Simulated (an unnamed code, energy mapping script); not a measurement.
# TiBr2 in the CdI2 structure: exchange couplings from total energies, part 2 of 2

How strongly do the moments of TiBr2 in the CdI2 structure couple under PBE+25 % on-site EXX? The plan is to run several orders and fit a Heisenberg model.

PBE with 25 % exact exchange on Ti d, ortho-atomic projectors; plane waves, collinear spin, no spin–orbit coupling.

So far. Step 2 (Order 1: parallel, cell A of 6 atoms): The run ends ferromagnetic.

## Step 3: Compensated +− start in cell A (6 atoms)

This order reverses 4 of the 6 neighbours at 3.92 Å and 0 of the 2 neighbours at 6.15 Å, counted for an average magnetic atom.

Contents of input.yaml:

```yaml
crystal:
  lattice:
    - [-3.920974148, 0.0, 0.0]
    - [0.0, 0.0, -6.148506263]
    - [0.0, -6.79132644, 0.0]
  atoms:
    - { symbol: Ti, position: [0.5, 0.0, 0.5], spin: 1.0 }
    - { symbol: Ti, position: [0.0, 0.0, 0.0], spin: -1.0 }
    - { symbol: Br, position: [0.500000001, 0.753848552, 0.166666666] }
    - { symbol: Br, position: [0.0, 0.753848552, 0.666666666] }
    - { symbol: Br, position: [0.0, 0.246151448, 0.333333334] }
    - { symbol: Br, position: [0.499999999, 0.246151448, 0.833333334] }
magnetization:
  spin_polarized: true
kpoints:
  mp_grid: { grid: [6, 4, 4] }
hamiltonian:
  xc: pbe
  hubbard:
    sites: [{ species: Ti, l: d, exx: { coeff: 0.25 } }]
    projectors: ortho-atomic
scf:
  occupations: { method: fermi_dirac, width: 0.05 }
output:
  eigenvalues: true
```

Started as:

```
dft run input.yaml --threads 4 --pin off --max-ram 8192MiB --backend cpu --events-out ev --progress --plain --runs-dir out
```

Numbers of over 12 decimals in the logs are rounded to 6 here.

The program printed:

```text
[...]
Crystal: 6 atoms, lattice volume = 163.726 Å³
Basis set: ecut = 420 eV, 3215 PW (Γ)
Bands: 33, of which v1, the nominal top of the filled ones, is band 26 counted from 1 (25 counted from 0)
Symmetry: 4 space group operations
[...]
k-points: 40 of 96
[...]
Starting moments: Σ|m| = 2 μB on 2 of 6 sites
Starting magnetic order: antiferromagnet; a translation exchanges its spin sublattices: spin-degenerate at every k-point
[...]
SCF iter   1: F=—  HF=-16135.802957 eV  |F-HF|=—  |Δ(HF+E_count)|=         —  Δρ=6.01e-2 (↑6.01e-2 ↓6.01e-2)  dr2=4.06e1  dr2_m=1.37e0  M=0.000 μB ∫|m|=4.228 μB  β_m=1.00  ethr=3.10e-3  ⟨swp⟩=8.1  Hψ=12584  notcnv=0
[...]
SCF iter  20: F=-16133.061262 eV  HF=-16133.061262 eV  |F-HF|=7.47e-8  |Δ(HF+E_count)|=   3.56e-8  Δρ=3.26e-6 (↑3.26e-6 ↓2.65e-6)  dr2=7.63e-8  dr2_m=2.06e-9  M=0.000 μB ∫|m|=4.017 μB  ethr=5.36e-11  ⟨swp⟩=2.0  Hψ=8449  notcnv=0
SCF 1 converged in 20 iterations: F = -16133.061262 eV  dr2 = 7.63e-8
[...]
Symmetry: 2 space group operations
k-points: 52 of 96
[...]
SCF 2 converged in 4 iterations: F = -16133.061262 eV  dr2 = 8.71e-8
[...]
SCF converged after 20 iterations
an eigenvalue changed by more than its tolerance at an iteration that met the thresholds in force, so the SCF went on 2 times, its first undamped step at iteration 19: the last check found none over its tolerance
Magnetization: 0.0000 μB (26.0000 up, 26.0000 down)
Absolute magnetization: 4.0077 μB (∫|ρ↑−ρ↓|, with the PAW one-centre terms)
[...]
Per-site moments (μB) at R_I (Å): [(1.601326, 1.123277), (-1.601356, 1.123277), (0.000169086, 1.123277), (-0.00016753, 1.123277), (-0.00016753, 1.123277), (0.000169086, 1.123277)]
Free energy (F): -16133.061262 eV
[...]
Internal energy: -16133.061262 eV  (E = F + TS)
E sigma→0 (E₀):  -16133.061262 eV
Fermi energy:    7.078098 eV
[...]
--- On-site exact exchange (per corrected site; eV) ---
[...]
E_x^HF=-17.908759  E_dc=-27.268014  alpha(E_x^HF-E_dc)=2.339814
[...]
E_x^HF=-17.909114  E_dc=-27.268693  alpha(E_x^HF-E_dc)=2.339895
--- Band table (eV; the first three rows and the last of 80) ---
  k-point 0 ↑: bands = [... 22 lower, 3.5580, 3.8454, 5.2113, 5.5178, 8.3761, 8.4393, 8.8270, 9.3101, ... 3 higher]
  k-point 1 ↑: bands = [... 22 lower, 3.4065, 3.7665, 5.2547, 5.5674, 8.4121, 8.6101, 9.2144, 9.3292, ... 3 higher]
  k-point 2 ↑: bands = [... 22 lower, 3.4434, 3.4831, 5.2817, 5.6131, 8.4537, 8.6460, 9.3145, 9.3202, ... 3 higher]
  k-point 39 ↓: bands = [... 22 lower, 2.9624, 2.9626, 5.3697, 5.6235, 8.5801, 8.8554, 9.4066, 9.4999, ... 3 higher]
Occupation matrices written to <dir>
```

It took 39 s on 4 threads of Arm Neoverse V2, shared host; peak memory 1.5 GiB.

Spin moment in the sphere by atom:

| atom | spin moment in the sphere (μB) |
| --- | --- |
| Ti1 | 1.60 |
| Ti2 | -1.60 |
| Br3 | 0.00 |
| Br4 | 0.00 |
| Br5 | 0.00 |
| Br6 | 0.00 |

The run ends antiferromagnetic, 25.01 meV a magnetic atom below the parallel order of its cell, a difference that unlike orbital or electronic states can set, not exchange alone.

## Step 4: Parallel start in cell B (6 atoms)

The parallel order again, as the reference for this cell.

This run holds the same structure in another cell (b 6.149 → 3.921 Å, c 6.791 → 12.297 Å, γ 90.0 → 120.0°).

input.yaml, the sections that differ from step 3:

```yaml
crystal:
  lattice:
    - [3.920974148, 0.0, 0.0]
    - [-1.960487074, 3.39566322, 0.0]
    - [0.0, 0.0, 12.297012526]
  atoms:
    - { symbol: Ti, position: [0.0, 0.0, 0.0], spin: 1.0 }
    - { symbol: Ti, position: [0.0, 0.0, 0.5], spin: 1.0 }
    - { symbol: Br, position: [0.333333333, 0.666666667, 0.123075724] }
    - { symbol: Br, position: [0.333333333, 0.666666667, 0.623075724] }
    - { symbol: Br, position: [0.666666667, 0.333333333, 0.376924276] }
    - { symbol: Br, position: [0.666666667, 0.333333333, 0.876924276] }
kpoints:
  mp_grid: { grid: [7, 7, 2] }
# magnetization, hamiltonian, scf, output: as in step 3
```

The program printed:

```text
[...]
Crystal: 6 atoms, lattice volume = 163.726 Å³
Basis set: ecut = 420 eV, 3257 PW (Γ)
Bands: 33, of which v1, the nominal top of the filled ones, is band 26 counted from 1 (25 counted from 0)
Symmetry: 24 space group operations
[...]
k-points: 16 of 98
[...]
Starting moments: Σ|m| = 2 μB on 2 of 6 sites
[...]
k-point 0 ↑: bands = [... 22 lower, 3.5423, 3.8490, 5.1166, 5.1166, 5.1303, 5.1303, 8.3360, 8.4118, ... 3 higher]
  k-point 1 ↑: bands = [... 22 lower, 3.4832, 3.4832, 5.1234, 5.1234, 5.1234, 5.1234, 8.4091, 8.4091, ... 3 higher]
  k-point 2 ↑: bands = [... 22 lower, 3.3064, 3.7328, 5.1989, 5.2133, 5.3391, 5.3436, 8.6173, 8.6416, ... 3 higher]
  k-point 15 ↓: bands = [... 22 lower, 2.9159, 2.9159, 8.7917, 8.7917, 9.6079, 9.6079, 9.8687, 9.8687, ... 3 higher]
Occupation matrices written to <dir>
[key lines of the parts left out:]
SCF converged after 15 iterations
Magnetization: 4.0000 μB (28.0000 up, 24.0000 down)
Free energy (F): -16133.011250 eV
Fermi energy:    7.140068 eV
```

Elapsed: 32 s, on 4 threads; peak memory 1.4 GiB; 2.1 min of CPU time.

The run ends ferromagnetic. For each magnetic atom its energy differs from the parallel run of the first cell by -0.01 meV, an error that one common reference would have brought in.

## Step 5: Order 4: compensated +−, cell B of 6 atoms

This order reverses 0 of the 6 neighbours at 3.92 Å and 2 of the 2 neighbours at 6.15 Å, counted for an average magnetic atom.

input.yaml: that of step 4 with these lines changed.

```diff
@@ -7,3 +7,3 @@
     - { symbol: Ti, position: [0.0, 0.0, 0.0], spin: 1.0 }
-    - { symbol: Ti, position: [0.0, 0.0, 0.5], spin: 1.0 }
+    - { symbol: Ti, position: [0.0, 0.0, 0.5], spin: -1.0 }
     - { symbol: Br, position: [0.333333333, 0.666666667, 0.123075724] }
```

The program printed:

```text
[...]
Crystal: 6 atoms, lattice volume = 163.726 Å³
Basis set: ecut = 420 eV, 3257 PW (Γ)
Bands: 33, of which v1, the nominal top of the filled ones, is band 26 counted from 1 (25 counted from 0)
Symmetry: 12 space group operations
[...]
k-points: 16 of 98
[...]
Starting moments: Σ|m| = 2 μB on 2 of 6 sites
[...]
k-point 0 ↑: bands = [... 22 lower, 3.5526, 3.8454, 5.1234, 5.1234, 8.3857, 8.5537, 8.8566, 9.3037, ... 3 higher]
  k-point 1 ↑: bands = [... 22 lower, 3.5013, 3.5013, 5.1234, 5.1234, 8.4091, 8.5654, 9.3073, 9.3073, ... 3 higher]
  k-point 2 ↑: bands = [... 22 lower, 3.3855, 3.7377, 5.2062, 5.3413, 8.6299, 8.6943, 9.1034, 9.2750, ... 3 higher]
  k-point 15 ↓: bands = [... 22 lower, 2.8830, 2.8831, 5.7602, 5.8238, 8.7013, 8.7904, 9.2572, 9.5157, ... 3 higher]
Occupation matrices written to <dir>
[key lines of the parts left out:]
SCF converged after 15 iterations
Magnetization: 0.0000 μB (26.0000 up, 26.0000 down)
Free energy (F): -16133.011155 eV
Fermi energy:    7.144252 eV
```

The job ended after 19 s (4 threads; peak memory 1.1 GiB; 76 s of CPU time).

The run ends antiferromagnetic, 0.05 meV a magnetic atom above the parallel order of its cell, a difference that unlike orbital or electronic states can set, not exchange alone.

## Step 6: From energies to couplings

Each energy difference is a sum of couplings weighted by the pairs that the order reverses. A few near shells are fitted to the differences by least squares. Energies are those extrapolated to zero occupation width, not the free energies F.

Energies from the parallel order of the same cell:

| order | atoms | energy (meV a magnetic atom) | moments (μB) | moments kept as typed | opposed neighbours at 3.92, 6.15 Å |
| --- | --- | --- | --- | --- | --- |
| parallel in cell A | 6 | 0.00 | 1.63 | yes | 0, 0 |
| compensated +− in cell A | 6 | -25.01 | 1.60 | yes | 4, 0 |
| parallel in cell B | 6 | 0.00 | 1.63 | yes | 0, 0 |
| compensated +− in cell B | 6 | 0.05 | 1.63 | yes | 0, 2 |

Couplings from the energies, with E = −Σ J e·e over ordered pairs:

| pair | distance (Å) | neighbours | J (meV) |
| --- | --- | --- | --- |
| Ti–Ti | 3.92 | 6 | -3.13 |
| Ti–Ti | 6.15 | 2 | 0.0119 |

## Step 7: Summary of results

* couplings: not to be trusted

The warning signs here (open shells started apart) can come from unlike orbital states, and these open shells were not started from one set of occupation matrices, so the fitted couplings are not taken as the crystal's. The cell was built from a prototype and relaxed; a distortion that needs a larger cell, or another structure that the compound may prefer, is not captured.

[Logs and program files are shortened in this print: banners, set-up blocks, solver, clock and traceback lines can be left out without a mark of their own.]

[Logs are printed without paths, hosts, clocks, repeated set-up lines and the standing remarks that a program may print on its own settings, such as how far it seeks lower states.]

[Hosts, paths, dates, database ids (printed as entryN), source tags and the programs' standing remarks are cut or masked in the printed files.]

[Where a cell is said to come from a database of computed structures, the database is the Materials Project.]
